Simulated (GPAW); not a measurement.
# Core-hole calculation of the Li K edge in BaLiF3 (Pm-3m), part 2 of 3

Aim: the near-edge shape at the Li K edge of BaLiF3 (Pm-3m), and what the core hole does to it.

GPAW 26.7.0; X-ray absorption from dipole matrix elements to empty bands, plane-wave PAW LDA.

So far. Step 2 (Ground state of the crystal): The mesh shows a gap of 6.51 eV, so the hole is first treated in a charged cell, without the excited electron. Step 3 (Spectrum without a core hole, Li atom 5): Main maxima below 24 eV (height): 2.3 eV (0.22), 9.4 eV (2.87), 13.8 eV (1.35) and 17.1 eV (1.12). A K edge sees empty p states on the absorber.

## Step 5: Spectrum with FCH, Li atom 5

The holes are 6.9 Å apart. In GPAW the data set carries the hole's charge, so charge=0 means a charged cell and charge=-1 a neutral one. The excited electron is left out and a uniform background balances the charge. After the field has converged, empty bands are computed with the density fixed and the dipole matrix elements are summed.

xas.py reads:

```python
import numpy as np
from ase import Atoms
from ase.parallel import parprint, paropen
from gpaw import GPAW, PW, FermiDirac, Mixer, MixerDif, setup_paths
from gpaw.test import gen
setup_paths.insert(0, '.')
gen('Li', name='fch1s', xcname='LDA', corehole=(1, 0, 1), write_xml=True)
from gpaw.mpi import world
world.barrier()

atoms = Atoms('Ba4F12Li4',
    cell=[[3.98858164, 3.98858164, 3.98858164],
     [-3.98858164, 3.98858164, -3.98858164],
     [-3.98858164, -3.98858164, 3.98858164]],
    scaled_positions=[[0, 0, 0],
     [0, 0.5, 0.5],
     [0.5, 0, 0.5],
     [0.5, 0.5, 0],
     [0.25, 0.75, 0],
     [0.25, 0.25, 0.5],
     [0.75, 0.75, 0.5],
     [0.75, 0.25, 0],
     [0.25, 0, 0.75],
     [0.25, 0.5, 0.25],
     [0.75, 0, 0.25],
     [0.75, 0.5, 0.75],
     [0.5, 0.25, 0.25],
     [0.5, 0.75, 0.75],
     [0, 0.25, 0.75],
     [0, 0.75, 0.25],
     [0.5, 0, 0],
     [0.5, 0.5, 0.5],
     [0, 0, 0.5],
     [0, 0.5, 0]],
    pbc=True)
atoms.calc = calc = GPAW(legacy_gpaw=True, mode=PW(500), xc='LDA', setups={16: 'fch1s'},
    kpts={'size': (3, 3, 3), 'gamma': True}, occupations=FermiDirac(0.02),
    charge=0, mixer=Mixer(0.1, 5, 50), maxiter=150,
    convergence={'density': 0.0001}, txt='scf.txt')
energy = atoms.get_potential_energy() + calc.get_reference_energy()
ef = calc.get_fermi_level()
out = dict(energy=energy, fermi=ef, forces=atoms.get_forces().tolist())
parprint(f'all-electron energy {energy:.4f} eV, Fermi level {ef:.4f} eV')
ev = np.array([[calc.get_eigenvalues(k, s) for k in range(len(calc.get_ibz_k_points()))] for s in range(calc.get_number_of_spins())])
out['homo'], out['lumo'], out['counts'] = ev[ev < ef].max(), ev[ev > ef].min(), sorted(set((ev < ef).sum((0, 2)).tolist()))
out['filled'] = (ev[:, 0] < ef).sum(1).tolist()

from ase.units import Ha
from gpaw.xas import dipole_matrix_elements
nb = int(calc.get_number_of_electrons() / 2) + 154
top, nb = nb, nb + 8 + nb // 12
nscf = calc.fixed_density(kpts={'size': (4, 4, 4), 'gamma': True}, nbands=nb,
    convergence={'bands': top, 'eigenstates': 1e-5}, maxiter=60, txt='nscf.txt')
cell = atoms.cell.array
ops = [cell.T @ U.T @ np.linalg.inv(cell.T) for U in nscf.wfs.kd.symmetry.op_scc]
filled = [64]  # bands filled in the ground state, by spin
E = np.arange(-6, 34, 0.1)
fwhm = np.interp(E, [4, 25], [0.9, 3.5])
Y, X, zero, highest = 0, 0, 1e9, 1e9
for spin in range(nscf.get_number_of_spins()):
    wfs = nscf.wfs
    A = dipole_matrix_elements(wfs.setups[16])
    eps = np.zeros((wfs.kd.nibzkpts, nb))
    d = np.zeros((3, A.shape[1], wfs.kd.nibzkpts, nb), complex)
    for kpt in wfs.kpt_u:
        if kpt.s == spin and 16 in kpt.P_ani:
            eps[kpt.k] = kpt.eps_n * Ha
            d[:, :, kpt.k] = (kpt.weight * wfs.nspins / 2) ** 0.5 * np.inner(A, kpt.P_ani[16])
    world.sum(eps)
    world.sum(d)
    T = np.einsum('amkn,bmkn->abkn', d, d.conj()).real
    T = sum(np.einsum('ai,ijkn,bj->abkn', R, T, R) for R in ops) / len(ops)
    empty = np.ones_like(eps, bool) & (np.arange(nb) >= filled[spin])
    zero, highest = min(zero, eps[empty].min()), min(highest, eps[:, top - 1].min())
    lines = [(eps, T, empty)] if spin == 0 else lines + [(eps, T, empty)]
for eps, T, empty in lines:
    f = np.einsum('aakn->akn', T).reshape(3, -1)
    x = eps.ravel() - zero
    w = np.interp(x, E, fwhm) / 2.35482
    g = np.exp(-0.5 * ((E[:, None] - x) / w) ** 2) / (w * (2 * np.pi) ** 0.5)
    Y = Y + (f * empty.ravel()) @ g.T
    X = X + (f * ~empty.ravel()) @ g.T
out.update(E=E.round(2).tolist(), xas=Y.tolist(), xes=X.tolist(), zero=zero, valid=highest - zero, nk=len(eps), nb=nb)
for i in range(0, len(E), 10):
    parprint(f'{E[i]:7.2f}', *(f'{v:10.3e}' for v in Y[:, i]))
import json
with paropen('out.json', 'w') as f:
    json.dump(out, f)
```

Launch:

```console
OMP_NUM_THREADS=1 mpirun -n 4 gpaw python xas.py
```

Numbers of over 12 decimals in the logs are rounded to 6 here.

The log of the run:

```text
Input parameters:
  convergence: {density: 0.0001}
  kpts: {gamma: True,
         size: (3, 3, 3)}
  maxiter: 150
  mixer: {backend: pulay,
          beta: 0.1,
          method: separate,
          nmaxold: 5,
          weight: 50}
  mode: {ecut: 500.0,
         name: pw}
  occupations: {fixmagmom: False,
                name: fermi-dirac,
                width: 0.02}
  setups: {16: fch1s}

Initialize ...

[... PAW data sets ...]

Reference energy: -917549.646302  # eV

Spin-paired calculation

[... convergence settings ...]
Symmetries present (total): 12
  [... symmetry matrices ...]

27 k-points: 3 x 3 x 3 Monkhorst-Pack grid
6 k-points in the irreducible part of the Brillouin zone
       k-points in crystal coordinates                weights
   0:     0.00000000    0.00000000    0.00000000          1/27
   1:     0.00000000    0.33333333    0.00000000          6/27
   2:     0.00000000    0.33333333    0.33333333          2/27
   3:     0.33333333    0.00000000    0.00000000          6/27
   4:     0.33333333    0.33333333   -0.33333333          6/27
   5:     0.33333333    0.33333333    0.33333333          6/27

Wave functions: Plane wave expansion
  Cutoff energy: 500.000 eV
  Number of coefficients (min, max): 6438, 6459
  Pulay-stress correction: 0.000000 eV/Ang^3 (de/decut=0.000000)
  Using FFTW library
  Wavefunction extrapolation:
    Improved wavefunction reuse through dual PAW basis

Occupation numbers: Fermi-Dirac:
  width: 0.0200  # eV

Eigensolver
   Davidson(niter=2)

Densities:
  Coarse grid: 36*36*36 grid
  Fine grid: 72*72*72 grid
  Total Charge: 1.000000

Density mixing:
  Method: separate
  Backend: pulay
  Linear mixing parameter: 0.1
  old densities: 5
  Width of damping distribution: 1.1
  Damping of long wavelength oscillations: 50

[... Hamiltonian set-up ...]
Number of atoms: 20
Number of atomic orbitals: 84
Number of bands in calculation: 81
Number of valence electrons: 128
Bands to converge: occupied

... initialized

Initializing position-dependent things.

Density initialized from atomic densities
Creating initial wave functions:
  81 bands from LCAO basis set

               F         F
                F Ba      F
          F F  Li   F    Li
             F       Ba

       F    Li F
        Ba      F Ba
          F    Li

Atomic positions and initial magnetic moments

Positions:
   0 Ba     0.000000    0.000000    0.000000    ( 0.0000,  0.0000,  0.0000)
   1 Ba    -3.988582    0.000000    0.000000    ( 0.0000,  0.0000,  0.0000)
   2 Ba     0.000000    0.000000    3.988582    ( 0.0000,  0.0000,  0.0000)
   3 Ba     0.000000    3.988582    0.000000    ( 0.0000,  0.0000,  0.0000)
   4 F     -1.994291    3.988582   -1.994291    ( 0.0000,  0.0000,  0.0000)
   5 F     -1.994291    0.000000    1.994291    ( 0.0000,  0.0000,  0.0000)
   6 F     -1.994291    3.988582    1.994291    ( 0.0000,  0.0000,  0.0000)
[...]
17 Li    -1.994291    1.994291    1.994291    ( 0.0000,  0.0000,  0.0000)
  18 Li    -1.994291   -1.994291    1.994291    ( 0.0000,  0.0000,  0.0000)
  19 Li    -1.994291    1.994291   -1.994291    ( 0.0000,  0.0000,  0.0000)

Unit cell:
           periodic     x           y           z      points  spacing
  1. axis:    yes    3.988582    3.988582    3.988582    36     0.1567
  2. axis:    yes   -3.988582    3.988582   -3.988582    36     0.1567
  3. axis:    yes   -3.988582   -3.988582    3.988582    36     0.1567

  Lengths:   6.908426   6.908426   6.908426
  Angles:  109.471221 109.471221 109.471221

Effective grid spacing dv^(1/3) = 0.1759

iter:   1  -138.588966
iter:   2  -136.088300   -1.22  -1.17
iter:   3  -132.924870   -0.70  -1.26
iter:   4  -132.663353   -1.80  -1.50
iter:   5  -132.660584   -1.91  -1.83
iter:   6  -132.612935c  -2.61  -2.19
iter:   7  -132.600679c  -3.82  -2.59
iter:   8  -132.602161c  -3.86  -3.03
iter:   9  -132.600198c  -3.59  -2.95
iter:  10  -132.599939c  -5.95  -3.34
iter:  11  -132.600042c  -4.52  -3.53
iter:  12  -132.599868c  -4.89  -3.52
iter:  13  -132.599869c  -5.84  -4.06c
iter:  14  -132.599856c  -5.91  -4.06c
iter:  15  -132.599856c  -7.63c -4.39c

Converged after 15 iterations.

Dipole moment: (0.000000, 0.000000, 0.000000) |e|*Ang

Energy contributions relative to reference atoms: (reference = -917549.646302)

Kinetic:        +68.033661
Potential:      -88.435246
External:        +0.000000
XC:            -114.727631
Entropy (-ST):   -0.000000
Local:           +2.529360
SIC:             +0.000000
--------------------------
Free energy:   -132.599856
Extrapolated:  -132.599856

Showing only first 2 kpts
 Kpt  Band  Eigenvalues  Occupancy
  0    62      3.09051    2.00000
  0    63      3.18765    2.00000
  0    64      9.68278    0.00000
  0    65      9.68279    0.00000

  1    62      3.08104    2.00000
  1    63      3.11550    2.00000
  1    64     10.34855    0.00000
[...]
Fermi level: 5.64182

Gap: 6.495 eV
Transition (v -> c):
  (s=0, k=0, n=63, [0.00, 0.00, 0.00]) -> (s=0, k=0, n=64, [0.00, 0.00, 0.00])
No difference between direct/indirect transitions

Forces in eV/Ang:
  0 Ba    0.00000   -0.00000    0.00000
  1 Ba    0.00000    0.00000    0.00000
  2 Ba    0.00000    0.00000    0.00000
  3 Ba    0.00000   -0.00000    0.00000
  4 F     0.00001    1.77363    0.00001
  5 F    -0.00000    0.00000    0.00000
  6 F     0.00000    0.00000   -0.00000
[...]
17 Li    0.00000   -0.00000    0.00000
 18 Li    0.00000   -0.00000   -0.00000
 19 Li   -0.00000    0.00000   -0.00000
Scalar-relativistic atomic LDA calculation for Li (Lithium, Z=3)
Core hole in 1s state (1s occupation: 1.0)
300 radial gridpoints.
|------------------------------------------------|
|------------------------------------------------|
[... the atom generator's iteration count ...]

Energy contributions:
-------------------------
Kinetic:       +4.802428
XC:            -0.868730
Potential:     -8.792701
-------------------------
Total:         -4.859003

state      eigenvalue         ekin         rmax
-----------------------------------------------
1s^1.0 :    -3.111117     4.172383        0.342
2s^1.0 :    -0.451969     0.630045        2.146
2p^0.0 :    -0.373048     0.566752        1.896
-----------------------------------------------
(units: Bohr and Hartree)

Generating PAW setup
Kinetic energy of the core from tauc = 4.172937
Cutoffs:
rc(s)=2.000
rc(p)=2.000
rc(d)=2.000
rc(vbar)=1.800
rc(comp)=2.000
rc(nct)=2.000

Kinetic energy of the core states: 4.172383
Charge: 1.0
Core electrons: 1.0
Valence electrons: 1.0
Pseudo-core charge: 0.040575
Shape function alpha=2.500
Pseudo-electron charge 1.068451
state    eigenvalue         norm
--------------------------------
2s(1) :    -0.451969     1.027876
*s    :     0.548031
2p(0) :    -0.373048     0.945113
*p    :     0.626952
*d    :     0.000000
--------------------------------

Diagonalizing with gridspacing h=0.050

state   all-electron     PAW
-------------------------------
2s:      -0.451969    -0.451984
2p:      -0.373048    -0.373160
*d:                   -0.093511
*f:                   -0.020693
-------------------------------
all-electron energy -917682.2462 eV, Fermi level 5.6418 eV
[...]
31.00  1.077e-03  1.077e-03  1.077e-03
  32.00  1.140e-03  1.140e-03  1.140e-03
  33.00  1.140e-03  1.140e-03  1.140e-03
```

Run time: 3.3 min. Hardware: 4 MPI ranks of Arm Neoverse V2, shared host; peak memory 0.51 GiB; 13 min of CPU time.

The Li K spectrum, Li atom 5, full core hole (charged cell) (energy from the lowest empty level; intensity scaled to a mean of 1 over the first 20 eV):

| E (eV) | intensity |
| --- | --- |
| -2.0 | 0.00 |
| -1.5 | 0.00 |
| -1.0 | 0.00 |
| -0.5 | 0.00 |
| 0.0 | 0.00 |
| 0.5 | 0.08 |
| 1.0 | 0.47 |
| 1.5 | 1.16 |
| 2.0 | 1.79 |
| 2.5 | 1.60 |
| 3.0 | 1.54 |
| 3.5 | 1.83 |
| 4.0 | 2.70 |
| 4.5 | 4.27 |
| 5.0 | 4.02 |
| 5.5 | 2.87 |
| 6.0 | 2.95 |
| 6.5 | 2.59 |
| 7.0 | 1.22 |
| 7.5 | 0.49 |
| 8.0 | 0.30 |
| 8.5 | 0.21 |
| 9.0 | 0.18 |
| 9.5 | 0.21 |
| 10.0 | 0.26 |
| 10.5 | 0.31 |
| 11.0 | 0.39 |
| 11.5 | 0.51 |
| 12.0 | 0.63 |
| 12.5 | 0.73 |
| 13.0 | 0.78 |
| 13.5 | 0.74 |
| 14.0 | 0.62 |
| 14.5 | 0.50 |
| 15.0 | 0.41 |
| 15.5 | 0.36 |
| 16.0 | 0.33 |
| 16.5 | 0.31 |
| 17.0 | 0.32 |
| 17.5 | 0.34 |
| 18.0 | 0.38 |
| 18.5 | 0.41 |
| 19.0 | 0.42 |
| 19.5 | 0.41 |
| 20.0 | 0.39 |
| 20.5 | 0.38 |
| 21.0 | 0.38 |
| 21.5 | 0.37 |
| 22.0 | 0.37 |
| 22.5 | 0.35 |
| 23.0 | 0.33 |
| 23.5 | 0.30 |
| 24.0 | 0.28 |
| 24.5 | 0.25 |
| 25.0 | 0.24 |
| 25.5 | 0.23 |
| 26.0 | 0.23 |
| 26.5 | 0.24 |
| 27.0 | 0.25 |
| 27.5 | 0.26 |
| 28.0 | 0.27 |
| 28.5 | 0.28 |
| 29.0 | 0.29 |
| 29.5 | 0.29 |
| 30.0 | 0.30 |

Main maxima below 24 eV (height): 2.1 eV (1.82), 4.7 eV (4.47), 6.1 eV (3.00), 13.0 eV (0.78) and 19.0 eV (0.42). 

The hole costs E(hole) − E(ground) = 49.56 eV, and the lowest empty level of the hole cell on the spectrum's mesh lies at 9.68 eV, which puts the zero at 59.24 eV. One term is added: -3.34 eV, since the hole is spin-paired here and a spin-polarised one costs that much less in the free atom (computed apart). The photon energy is then 55.90 eV. The tabulated edge of the element is 54.7 eV. The functional and the charged cell's background leave an error in such absolute values: in the free atom LDA prices this hole 1.0 eV below PBE (computed apart), and PBE is itself good to a few eV.

## Step 6: Cell without a hole, the energy reference

The cell and mesh change for the next run, so it gets a reference energy of its own.

scf.py reads:

```python
import numpy as np
from ase import Atoms
from ase.parallel import parprint, paropen
from gpaw import GPAW, PW, FermiDirac, Mixer, MixerDif, setup_paths
from gpaw.test import gen
setup_paths.insert(0, '.')
gen('Li', name='nch1s', xcname='LDA', corehole=(1, 0, 0), write_xml=True)
from gpaw.mpi import world
world.barrier()

atoms = Atoms('BaF3Li',
    cell=[[3.98858164, 0, 0],
     [0, 3.98858164, 0],
     [0, 0, 3.98858164]],
    scaled_positions=[[0, 0, 0],
     [0.5, 0, 0.5],
     [0.5, 0.5, 0],
     [0, 0.5, 0.5],
     [0.5, 0.5, 0.5]],
    pbc=True)
atoms.calc = calc = GPAW(legacy_gpaw=True, mode=PW(500), xc='LDA', setups={4: 'nch1s'},
    kpts={'size': (5, 5, 5), 'gamma': True}, occupations=FermiDirac(0.02),
    charge=0, mixer=Mixer(0.1, 5, 50), maxiter=150,
    convergence={'density': 0.0001}, txt='scf.txt')
energy = atoms.get_potential_energy() + calc.get_reference_energy()
ef = calc.get_fermi_level()
out = dict(energy=energy, fermi=ef, forces=atoms.get_forces().tolist())
parprint(f'all-electron energy {energy:.4f} eV, Fermi level {ef:.4f} eV')
ev = np.array([[calc.get_eigenvalues(k, s) for k in range(len(calc.get_ibz_k_points()))] for s in range(calc.get_number_of_spins())])
out['homo'], out['lumo'], out['counts'] = ev[ev < ef].max(), ev[ev > ef].min(), sorted(set((ev < ef).sum((0, 2)).tolist()))
out['filled'] = (ev[:, 0] < ef).sum(1).tolist()
import json
with paropen('out.json', 'w') as f:
    json.dump(out, f)
```

Launch:

```console
OMP_NUM_THREADS=1 mpirun -n 4 gpaw python scf.py
```

The log of the run:

```text
Input parameters:
  convergence: {density: 0.0001}
  kpts: {gamma: True,
         size: (5, 5, 5)}
  maxiter: 150
  mixer: {backend: pulay,
          beta: 0.1,
          method: separate,
          nmaxold: 5,
          weight: 50}
  mode: {ecut: 500.0,
         name: pw}
  occupations: {fixmagmom: False,
                name: fermi-dirac,
                width: 0.02}
  setups: {4: nch1s}

Initialize ...

[...]
2s(1) :    -0.105610     0.995217
*s    :     0.894390
2p(0) :    -0.041382     0.995581
*p    :     0.958618
*d    :     0.000000
--------------------------------

Diagonalizing with gridspacing h=0.050

state   all-electron     PAW
-------------------------------
2s:      -0.105610    -0.105589
2p:      -0.041382    -0.041286
*d:                    0.026692
*f:                    0.061621
-------------------------------
all-electron energy -229433.0117 eV, Fermi level 5.8820 eV
[key lines of the parts left out:]
Converged after 12 iterations.
Dipole moment: (-0.000000, -0.000000, -0.000000) |e|*Ang
Free energy:    -28.752934
Fermi level: 5.88198
```

Elapsed: 3.9 s, on 4 MPI ranks; peak memory 0.17 GiB; 15 s of CPU time.

## Step 7: Spectrum with FCH, Li atom 5

A smaller cell brings the holes closer; here they are 4.0 Å apart.

Changed against the first core-hole run: supercell atoms from 20 to 5; the field's mesh follows (3×3×3 to 5×5×5).

Changes to xas.py since step 5:

```diff
@@ -10,29 +10,14 @@
 
-atoms = Atoms('Ba4F12Li4',
-    cell=[[3.98858164, 3.98858164, 3.98858164],
-     [-3.98858164, 3.98858164, -3.98858164],
-     [-3.98858164, -3.98858164, 3.98858164]],
+atoms = Atoms('BaF3Li',
+    cell=[[3.98858164, 0, 0],
+     [0, 3.98858164, 0],
+     [0, 0, 3.98858164]],
     scaled_positions=[[0, 0, 0],
-     [0, 0.5, 0.5],
      [0.5, 0, 0.5],
      [0.5, 0.5, 0],
-     [0.25, 0.75, 0],
-     [0.25, 0.25, 0.5],
-     [0.75, 0.75, 0.5],
-     [0.75, 0.25, 0],
-     [0.25, 0, 0.75],
-     [0.25, 0.5, 0.25],
-     [0.75, 0, 0.25],
-     [0.75, 0.5, 0.75],
-     [0.5, 0.25, 0.25],
-     [0.5, 0.75, 0.75],
-     [0, 0.25, 0.75],
-     [0, 0.75, 0.25],
-     [0.5, 0, 0],
-     [0.5, 0.5, 0.5],
-     [0, 0, 0.5],
-     [0, 0.5, 0]],
+     [0, 0.5, 0.5],
+     [0.5, 0.5, 0.5]],
     pbc=True)
-atoms.calc = calc = GPAW(legacy_gpaw=True, mode=PW(500), xc='LDA', setups={16: 'fch1s'},
-    kpts={'size': (3, 3, 3), 'gamma': True}, occupations=FermiDirac(0.02),
+atoms.calc = calc = GPAW(legacy_gpaw=True, mode=PW(500), xc='LDA', setups={4: 'fch1s'},
+    kpts={'size': (5, 5, 5), 'gamma': True}, occupations=FermiDirac(0.02),
     charge=0, mixer=Mixer(0.1, 5, 50), maxiter=150,
@@ -49,5 +34,5 @@
 from gpaw.xas import dipole_matrix_elements
-nb = int(calc.get_number_of_electrons() / 2) + 154
+nb = int(calc.get_number_of_electrons() / 2) + 41
 top, nb = nb, nb + 8 + nb // 12
-nscf = calc.fixed_density(kpts={'size': (4, 4, 4), 'gamma': True}, nbands=nb,
+nscf = calc.fixed_density(kpts={'size': (6, 6, 6), 'gamma': True}, nbands=nb,
     convergence={'bands': top, 'eigenstates': 1e-5}, maxiter=60, txt='nscf.txt')
@@ -55,3 +40,3 @@
 ops = [cell.T @ U.T @ np.linalg.inv(cell.T) for U in nscf.wfs.kd.symmetry.op_scc]
-filled = [64]  # bands filled in the ground state, by spin
+filled = [16]  # bands filled in the ground state, by spin
 E = np.arange(-6, 34, 0.1)
@@ -61,3 +46,3 @@
     wfs = nscf.wfs
-    A = dipole_matrix_elements(wfs.setups[16])
+    A = dipole_matrix_elements(wfs.setups[4])
     eps = np.zeros((wfs.kd.nibzkpts, nb))
@@ -65,5 +50,5 @@
     for kpt in wfs.kpt_u:
-        if kpt.s == spin and 16 in kpt.P_ani:
+        if kpt.s == spin and 4 in kpt.P_ani:
             eps[kpt.k] = kpt.eps_n * Ha
-            d[:, :, kpt.k] = (kpt.weight * wfs.nspins / 2) ** 0.5 * np.inner(A, kpt.P_ani[16])
+            d[:, :, kpt.k] = (kpt.weight * wfs.nspins / 2) ** 0.5 * np.inner(A, kpt.P_ani[4])
     world.sum(eps)
```

Launch:

```console
OMP_NUM_THREADS=1 mpirun -n 4 gpaw python xas.py
```

The log of the run:

```text
Input parameters:
  convergence: {density: 0.0001}
  kpts: {gamma: True,
         size: (5, 5, 5)}
  maxiter: 150
  mixer: {backend: pulay,
          beta: 0.1,
          method: separate,
          nmaxold: 5,
          weight: 50}
  mode: {ecut: 500.0,
         name: pw}
  occupations: {fixmagmom: False,
                name: fermi-dirac,
                width: 0.02}
  setups: {4: fch1s}

Initialize ...

[...]
*p    :     0.626952
*d    :     0.000000
--------------------------------

Diagonalizing with gridspacing h=0.050

state   all-electron     PAW
-------------------------------
2s:      -0.451969    -0.451984
2p:      -0.373048    -0.373160
*d:                   -0.093511
*f:                   -0.020693
-------------------------------
all-electron energy -229383.9559 eV, Fermi level 5.3747 eV
[...]
32.00  1.109e-03  1.109e-03  1.109e-03
  33.00  1.067e-03  1.067e-03  1.067e-03
[key lines of the parts left out:]
Converged after 18 iterations.
Dipole moment: (-0.000000, -0.000000, -0.000000) |e|*Ang
Free energy:    -47.085804
Fermi level: 5.37471
```

It took 11 s on 4 MPI ranks; peak memory 0.2 GiB; 45 s of CPU time.

These settings depart from the first run's and aren't meant as converged.

The scaled spectrum changes by 34 % r.m.s. Another feature, at 6.5 eV (3.40), becomes the highest below 16 eV; the one at 4.7 eV is gone.

| E (eV) | first run | this run |
| --- | --- | --- |
| -2.0 | 0.00 | 0.00 |
| -0.5 | 0.00 | 0.00 |
| 1.0 | 0.47 | 0.77 |
| 2.5 | 1.60 | 1.43 |
| 4.0 | 2.70 | 1.72 |
| 5.5 | 2.87 | 3.03 |
| 7.0 | 1.22 | 2.86 |
| 8.5 | 0.21 | 0.19 |
| 10.0 | 0.26 | 0.12 |
| 11.5 | 0.51 | 0.46 |
| 13.0 | 0.78 | 0.62 |
| 14.5 | 0.50 | 0.61 |
| 16.0 | 0.33 | 0.48 |
| 17.5 | 0.34 | 0.35 |
| 19.0 | 0.42 | 0.37 |
| 20.5 | 0.38 | 0.35 |
| 22.0 | 0.37 | 0.30 |
| 23.5 | 0.30 | 0.28 |
| 25.0 | 0.24 | 0.25 |
| 26.5 | 0.24 | 0.24 |
| 28.0 | 0.27 | 0.27 |
| 29.5 | 0.29 | 0.30 |

(Continued in part 3 of 3.)

[Banner, clock and machine lines of the logs are left out without a mark of their own.]

[Logs are printed without paths, hosts, clocks, repeated set-up lines and the standing remarks that a program may print on its own settings, such as how far it seeks lower states.]

[Hosts, paths, dates, database ids (printed as entryN), source tags and the programs' standing remarks are cut or masked in the printed files.]

[Lists of maxima count a maximum above −3 eV only where it reaches 4 % of the highest in the window and stands out from its surroundings by 2 % of it (1.5 % where it reaches 55 %); shoulders and weaker maxima are passed over, and of the rest the first, up to two pre-edge ones and the few strongest are named.]
